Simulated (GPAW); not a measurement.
# Calculated records

```xyz
3
Lattice="4.029 0.000 0.000 -2.015 3.489 0.000 0.000 0.000 14.400" Properties=species:S:1:pos:R:3 subject="Te2Pd (1T monolayer): one start, several treatments of the self-energy" method="DFT, PBE, plane waves, PAW (and 3 further levels or steps)" program="GPAW 26.7.0" settings_of_one_run="cutoff 450 eV, GPAW PAW setups 1.2.1 data release, 6×6×1 k-mesh, nbands 338" notes="The structure was relaxed with PBE. Limits: no spin polarisation; no spin-orbit coupling. Bands and cutoff are finite, so the gap is not at the basis limit. The miss can reach some tenths of an eV and take either sign; the mesh is an error of its own. The runs have no spin polarisation. For a closed low-spin shell that is the natural state; where a d or f shell is open it is a constraint, and the gap is then not the crystal’s own." one_shot_hse06="0.696 eV" g0w0_extrapolated_in_the_cutoff="1.221 eV" one_shot_pbe0="1.233 eV" known_limits="not at the basis limit; no spin polarisation; d states lean on the start; no spin-orbit coupling"
Pd    0.000    0.000    7.200
Te    0.000    2.326    8.571
Te    2.015    1.163    5.829
```

Measured cost of this study's runs, whether or not they are used above (GPAW, Te2Pd, 3 atoms, cutoff 450 eV), on shared hosts:

| run | level | k-mesh | bands | screening cutoff | frequencies | hardware | wall time |
| --- | --- | --- | --- | --- | --- | --- | --- |
| SCF | PBE | 9×9×1 | – | – | – | 8 MPI ranks of Arm Neoverse V2 | 6.9 s |
| states at fixed density | PBE | 6×6×1 | 338 | – | – | 7 MPI ranks of Arm Neoverse V2 | 96 s |
| hybrid levels | HSE06 on PBE | 6×6×1 | – | – | – | 8 MPI ranks of Arm Neoverse V2 | 2.9 s |
| G0W0 | PBE | 6×6×1 | – | 80 eV | full frequency | 8 MPI ranks of Arm Neoverse V2 | 3.7 min |
| hybrid levels | PBE0 on PBE | 6×6×1 | – | – | – | 8 MPI ranks of Arm Neoverse V2 | 3.2 s |

Each time is that of one step. Some steps read the files of earlier runs, which need not all be listed here.

[Paths, hosts, dates, memory and timing lines, banners, echoed tables and standing remarks are left out of the program output.]

[Logs are printed without paths, hosts, clocks, repeated set-up lines and the standing remarks that a program may print on its own settings, such as how far it seeks lower states.]

[Runs of the session that timed out or met a known fault of the program may be left out.]

[Hosts, paths, dates, database ids (printed as entryN), source tags and the programs' standing remarks are cut or masked in the printed files.]
